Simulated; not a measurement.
# One crystal, many levels of theory: WSTe/WSTe (multilayer of trigonal-prismatic sheets)

What gap does each level of theory give for WSTe/WSTe (multilayer of trigonal-prismatic sheets), and in what time?

Calculated with an electronic-structure code; density functionals, hybrids and G0W0, plane waves, PAW.

Report form: the programs' logs are mostly left out.

In doubt: masses and optical values from hybrid runs of this build are listed as unsure (step 6), which bears on the screening that GW takes from such a start.

## 1. The structure

The cell holds 6 atoms: 2 W, 2 S and 2 Te. Its edges and angles: a = 3.325 Å, b = 3.325 Å, c = 43.000 Å, α = 90.0°, β = 90.0°, γ = 120.0°. Regions: layer 1 (WSTe), 3 atoms (1 W, 1 S and 1 Te); layer 2 (WSTe), 3 atoms (1 W, 1 S and 1 Te). Vacuum lies along c.

The structure was relaxed with PBE-D3(BJ). At the settings of the band run the largest force is still 0.16 eV/Å. The runs that relaxed it are not among those shown. Spin-orbit coupling is left out unless a step names it. The Coulomb interaction is cut off across the vacuum.

The logs state that the PAW files were generated under PBE.

## 2. PBE on the 6×6×1 mesh

Levels along a band path and on the mesh show where this functional puts the band edges.

This step: DFT, PBE, plane waves, PAW; PAW set soft_1.

input.yaml

```yaml
crystal:
  lattice:
    - [3.325074579, 0.0, 0.0]
    - [-1.6625372895, 2.8795990548, 0.0]
    - [0.0, 0.0, 43.0]
  atoms:
    - { symbol: W, position: [0.3333333333, 0.6666666667, 0.429670881] }
    - { symbol: S, position: [0.6666666667, 0.3333333333, 0.4642884591] }
    - { symbol: Te, position: [0.6666666667, 0.3333333333, 0.3850485606] }
    - { symbol: W, position: [0.6666666667, 0.3333333333, 0.5803298186] }
    - { symbol: S, position: [0.3333333333, 0.6666666667, 0.6149514394] }
    - { symbol: Te, position: [0.3333333333, 0.6666666667, 0.535655175] }
  periodic: [true, true, false]
kpoints:
  mp_grid: { grid: [6, 6, 1] }
  band_path:
    path:
      - [0, 0, 0]
      - [0.5, 0, 0]
      - [0.3333333333333, 0.3333333333333, 0]
      - [0, 0, 0]
    npoints: 10
hamiltonian:
  xc: pbe
  pseudopotentials: { kind: paw, paw: { folder: soft_1 } }
scf:
  occupations: { method: fermi_dirac, width: 0.02 }
  n_extra_bands: 6
output:
  eigenvalues: true
  forces: true
  stress: true
  write_density: true
  write_potential: true
  elf: true
  volumetric_format: npy
```

On the command line:

```console
$ dft run input.yaml --threads 4 --pin off --max-ram 17510MiB --backend cpu --events-out ev --progress --plain --runs-dir out
```

It took 11 s on 4 threads of Arm Neoverse V2, shared host; peak memory 0.9 GiB; 44 s of CPU time.

Numbers from this step:

```yaml
filled_bands: 36
gap: 0.1312 eV
valence_top_at: Γ
conduction_bottom_at: k = (0.200, 0.200, 0.000)
least_direct_gap: 0.5564 eV
cell_height: 43 Å
thickness_between_outer_atoms: 9.886 Å
ionisation_potential_top_face: 5.703 eV
electron_affinity_top_face: 5.571 eV
```

Over mesh and path the gap is 0.131 eV, from k = Γ to k = (0.200, 0.200, 0.000). The least direct gap found is 0.556 eV, at k = (0.333, 0.333, 0.000). The program's warnings for this run: xc potential rough in thin density.

## 3. PBE+SOC on the 6×6×1 mesh

This run has two-component orbitals with spin-orbit coupling.

This step: DFT, PBE with spin-orbit coupling, plane waves, PAW; PAW set soft_1.

input.yaml, as its differences from that of step 2:

```diff
@@ -17,13 +17,16 @@
     path:
-      - [0, 0, 0]
-      - [0.5, 0, 0]
-      - [0.3333333333333, 0.3333333333333, 0]
-      - [0, 0, 0]
-    npoints: 10
+      - [0.0, 0.0, 0.0]
+      - [0.5, 0.0, 0.0]
+      - [0.3333333333, 0.3333333333, 0.0]
+      - [0.2, 0.2, 0.0]
+    npoints: 1
 hamiltonian:
   xc: pbe
-  pseudopotentials: { kind: paw, paw: { folder: soft_1 } }
+  pseudopotentials: { kind: paw_fr, paw: { folder: soft_1 } }
 scf:
   occupations: { method: fermi_dirac, width: 0.02 }
-  n_extra_bands: 6
+  n_extra_bands: 12
+magnetization:
+  noncollinear: true
+  spin_orbit: true
 output:
@@ -32,5 +35 @@
   stress: true
-  write_density: true
-  write_potential: true
-  elf: true
-  volumetric_format: npy
```

Elapsed: 44 s, on 4 threads; peak memory 2.6 GiB.

This step gave:

- gap: 0.05372 eV
- valence top at: Γ
- conduction bottom at: k = (0.200, 0.200, 0.000)
- least direct gap: 0.3622 eV
- cell height: 43 Å
- thickness between outer atoms: 9.886 Å
- ionisation potential (top face): 5.636 eV
- electron affinity (top face): 5.583 eV

Over mesh and listed points the gap is 0.054 eV, from k = Γ to k = (0.200, 0.200, 0.000). The least direct gap found is 0.362 eV, at k = (0.333, 0.333, 0.000). A gap this narrow can be one between bands that have crossed; their order was not checked. It is no wider than five times the smearing of 0.02 eV. PBE+SOC against PBE: 0.054 − 0.131 = −0.077 eV, with the same mesh, set of files (read in its fully relativistic form for the spin-orbit run) and cutoff, and both edges at the same k points. The spin-orbit run sees mesh and listed points alone, so its gap is an upper bound: the coupling can move an edge off these points, the more so as this crystal has no centre of inversion, and the change over the zone, its sign included where it is small, is not known. The order of the bands was not checked, so with a gap cut this far they may have crossed.

## 4. HSE06 on the 6×6×1 mesh

HSE06 mixes in a quarter of exact exchange at short range.

This step: DFT, HSE06, plane waves, PAW; PAW set soft_1.

input.yaml, as its differences from that of step 3:

```diff
@@ -23,13 +23,8 @@
 hamiltonian:
-  xc: pbe
-  pseudopotentials: { kind: paw_fr, paw: { folder: soft_1 } }
+  xc: hse06
+  pseudopotentials: { kind: paw, paw: { folder: soft_1 } }
 scf:
-  occupations: { method: fermi_dirac, width: 0.02 }
-  n_extra_bands: 12
-magnetization:
-  noncollinear: true
-  spin_orbit: true
+  occupations: { method: fixed }
+  n_extra_bands: 6
 output:
   eigenvalues: true
-  forces: true
-  stress: true
```

Run time: 2.6 min. Hardware: 4 threads; peak memory 7 GiB; 9.8 min of CPU time.

This step gave:

- gap: 0.4014 eV
- valence top at: Γ
- conduction bottom at: k = (0.200, 0.200, 0.000)
- least direct gap: 0.8271 eV
- ionisation potential (top face): 6.130 eV
- electron affinity (top face): 5.729 eV
- exact-exchange fraction: 0.25

Over mesh and listed points the gap is 0.401 eV, from k = Γ to k = (0.200, 0.200, 0.000). The least direct gap found is 0.827 eV, at k = (0.333, 0.333, 0.000). On the 6×6×1 mesh alone the same run gives 0.452 eV, so that mesh misses an edge of HSE06: 0.452 − 0.401 = +0.051 eV. HSE06 against PBE: 0.401 − 0.131 = +0.270 eV. The runs also differ in occupations, so how much of this comes from the functional alone is not known. The program's warnings for this run: metallic iterate.

## 5. G0W0@PBE, 6×6×1 mesh, 489 empty bands, screening to 65 eV, PAW set soft_1 files

G0W0 replaces the xc potential by a self-energy built once from the orbitals of the start. Levels are corrected in the window of bands that the input names, at points of the mesh.

This step: G0W0 on PBE, plane waves, PAW; PAW set soft_1.

input.yaml, as its differences from that of step 4:

```diff
@@ -15,11 +15,4 @@
   mp_grid: { grid: [6, 6, 1] }
-  band_path:
-    path:
-      - [0.0, 0.0, 0.0]
-      - [0.5, 0.0, 0.0]
-      - [0.3333333333, 0.3333333333, 0.0]
-      - [0.2, 0.2, 0.0]
-    npoints: 1
 hamiltonian:
-  xc: hse06
+  xc: pbe
   pseudopotentials: { kind: paw, paw: { folder: soft_1 } }
@@ -27,4 +20,8 @@
   occupations: { method: fixed }
-  n_extra_bands: 6
-output:
-  eigenvalues: true
+  convergence: { dr2_threshold: 1.0e-10 }
+gw:
+  n_empty_bands: 489
+  ecut_chi: 65.0
+  qp_bands: [v2, c2]
+  qp_kpoints: band_edges
+  screening: { model: contour_deformation }
```

Wall time 9 min (4 threads); peak memory 5.6 GiB; 34 min of CPU time.

Numbers from this step:

* bands summed: 525
* plane waves in the screening matrix: 489
* G0W0 gap over the corrected points: 0.6198 eV
* k of the valence top: 0, 0, 0
* k of the conduction bottom: 0.1667, 0.1667, 0
* starting gap on the mesh: 0.1542 eV
* Z at the valence top: 0.7282
* Z at the conduction bottom: 0.7439
* least direct G0W0 gap over the corrected points: 1.073 eV

Over all 7 irreducible mesh points the G0W0 gap is 0.620 eV, from k = Γ to k = (0.167, 0.167, 0.000). The PBE gap of this run on the mesh is 0.154 eV. The two states that bound the G0W0 gap lie that far apart at the start, so the correction of the gap is 0.620 − 0.154 = +0.466 eV. The program's warnings for this run: metallic iterate.

## 6. G0W0@HSE06, 6×6×1 mesh, 227 empty bands, screening to 39 eV, PAW set soft_1 files

This step: G0W0 on HSE06, plane waves, PAW; PAW set soft_1.

input.yaml, as its differences from that of step 5:

```diff
@@ -16,3 +16,3 @@
 hamiltonian:
-  xc: pbe
+  xc: hse06
   pseudopotentials: { kind: paw, paw: { folder: soft_1 } }
@@ -20,6 +20,5 @@
   occupations: { method: fixed }
-  convergence: { dr2_threshold: 1.0e-10 }
 gw:
-  n_empty_bands: 489
-  ecut_chi: 65.0
+  n_empty_bands: 227
+  ecut_chi: 39
   qp_bands: [v2, c2]
```

The job ended after 7.5 min (4 threads; peak memory 12 GiB; 28 min of CPU time).

This step gave:

| Item | Value |
| --- | --- |
| bands summed | 263 |
| plane waves in the screening matrix | 241 |
| G0W0 gap over the corrected points | 0.6528 eV |
| k of the valence top | 0, 0, 0 |
| k of the conduction bottom | 0.1667, 0.1667, 0 |
| starting gap on the mesh | 0.4513 eV |
| Z at the valence top | 0.7650 |
| Z at the conduction bottom | 0.7769 |
| least direct G0W0 gap over the corrected points | 1.107 eV |

Over all 7 irreducible mesh points the G0W0 gap is 0.653 eV, from k = Γ to k = (0.167, 0.167, 0.000). The HSE06 gap of this run on the mesh is 0.451 eV. The two states that bound the G0W0 gap lie that far apart at the start, so the correction of the gap is 0.653 − 0.451 = +0.202 eV. G0W0@HSE06 against G0W0@PBE with 525 bands: 0.653 − 0.620 = +0.033 eV. The runs also differ in empty bands (489 and 227) and screening cutoff (eV) (65.0 and 39), so how much of this comes from the start alone is not known. The program's warnings for this run: metallic iterate.

## 7. The ladder

Each gap is the least one over the points named; times are wall times on shared hosts, not benchmarks. A G0W0 time includes the run's own self-consistent start. Runs with listed points see these and the mesh alone, so an edge that moves elsewhere is missed. Rows marked * are further runs, not shown as steps, whose inputs differ from the G0W0 step on the same start in the columns given; solver thresholds can differ too.

```
     level   mesh       files, cutoff  bands summed, screening                         points  gap (eV)  valence top      conduction bottom  least direct gap (eV)     time
       PBE  6×6×1  soft_1 PAW, 420 eV                        -                  mesh and path     0.131            Γ  (0.200, 0.200, 0.000)                  0.556     11 s
   PBE+SOC  6×6×1  soft_1 PAW, 420 eV                        -         mesh and listed points     0.054            Γ  (0.200, 0.200, 0.000)                  0.362     44 s
     HSE06  6×6×1  soft_1 PAW, 420 eV                        -         mesh and listed points     0.401            Γ  (0.200, 0.200, 0.000)                  0.827  2.6 min
 G0W0@PBE*  6×6×1  soft_1 PAW, 420 eV               237, 36 eV  all 7 irreducible mesh points     0.617            Γ  (0.167, 0.167, 0.000)                  1.094  1.8 min
  G0W0@PBE  6×6×1  soft_1 PAW, 420 eV               525, 65 eV  all 7 irreducible mesh points     0.620            Γ  (0.167, 0.167, 0.000)                  1.073    9 min
G0W0@HSE06  6×6×1  soft_1 PAW, 420 eV               263, 39 eV  all 7 irreducible mesh points     0.653            Γ  (0.167, 0.167, 0.000)                  1.107  7.5 min
```

## 8. Results

```yaml
pbe_over_mesh_and_path: 0.131 eV
pbe_soc_over_mesh_and_listed_points: 0.054 eV
hse06_over_mesh_and_listed_points: 0.401 eV
g0w0_pbe_525_bands_6x6x1_over_all_7_irreducible_mesh_points: 0.620 eV
g0w0_hse06_over_all_7_irreducible_mesh_points: 0.653 eV
known_limits: finite bands, screening cutoff and k mesh; no spin-orbit coupling in G0W0; band order with spin-orbit coupling not checked; screening cutoff under 40 eV in some runs
```

The rows run from 0.054 eV (PBE+SOC) to 0.653 eV (G0W0@HSE06). They differ in bands and screening cutoff of G0W0 and the points over which the gap was sought as well as in level, so only pairs that share these are like for like. PBE+SOC against PBE: 0.054 − 0.131 = −0.077 eV, with the same mesh, set of files (read in its fully relativistic form for the spin-orbit run) and cutoff, and both edges at the same k points. The spin-orbit run sees mesh and listed points alone, so its gap is an upper bound: the coupling can move an edge off these points, the more so as this crystal has no centre of inversion, and the change over the zone, its sign included where it is small, is not known. The order of the bands was not checked, so with a gap cut this far they may have crossed. G0W0@PBE (525 bands, 6×6×1) moves the gap of its own start on the mesh by 0.620 − 0.154 = +0.466 eV, between the same two levels. Over mesh and path, PBE puts the conduction bottom at k = (0.200, 0.200, 0.000), where no G0W0 correction was computed. The G0W0 gap over the whole zone is therefore not known from this run; at its settings it can only be equal to or under the 0.620 eV found, and no correction is carried over from another point. For the start itself the gap is 0.131 eV over mesh and path and 0.154 eV on the mesh of the G0W0 run, in runs that differ in occupations. G0W0@HSE06 moves the gap of its own start on the mesh by 0.653 − 0.451 = +0.202 eV, between the same two levels. Over mesh and listed points, HSE06 puts the conduction bottom at k = (0.200, 0.200, 0.000), where no G0W0 correction was computed. The G0W0 gap over the whole zone is therefore not known from this run; at its settings it can only be equal to or under the 0.653 eV found, and no correction is carried over from another point. For the start itself the gap is 0.401 eV over mesh and listed points and 0.451 eV on the mesh of the G0W0 run. What spin-orbit coupling does to the G0W0 levels was not computed, so no sum with the G0W0 gap is formed. For G0W0@PBE: from 237 bands and 36 eV to 525 bands and 65 eV the gap moves by 0.620 − 0.617 = +0.003 eV; bands and screening cutoff rise together, so their parts are not told apart. Two runs can't test a law of convergence, so the limit is not known. The other G0W0 rows are shown at one basis each (263 bands), so their distance from the limit is not known here. For G0W0@PBE (525 bands, 6×6×1): the program's warnings for this run: metallic iterate. For G0W0@HSE06: the program's warnings for this run: metallic iterate. For the further run with 237 bands on the 6×6×1 mesh, the program warns: metallic iterate. The G0W0 runs are scalar-relativistic. With heavy atoms and a narrow start gap, spin-orbit coupling can change the order of the bands at the edges; the order was not checked, and the scalar-relativistic G0W0 gap may be a model value. No pair of G0W0 runs that differ in the mesh alone is shown (6×6×1 is a supercell whose nearest images lie 20 Å apart), so the error from the mesh is not known here. G0W0 is shown with one set of atomic data (soft_1 PAW), so the error from the files is not known here. A screening cutoff under 40 eV is crude: G0W0@HSE06 with 263 bands at 39 eV and G0W0@PBE with 237 bands at 36 eV.

[Paths, hosts, dates, memory and timing lines, banners, echoed tables and standing remarks are left out of the program output.]

[Logs are printed without paths, hosts, clocks, repeated set-up lines and the standing remarks that a program may print on its own settings, such as how far it seeks lower states.]

[Runs of the session that timed out or met a known fault of the program may be left out.]

[Cells called generated may have been cut or substituted from an entry of the Crystallography Open Database or the Materials Project.]

[Hosts, paths, dates, database ids (printed as entryN), source tags and the programs' standing remarks are cut or masked in the printed files.]
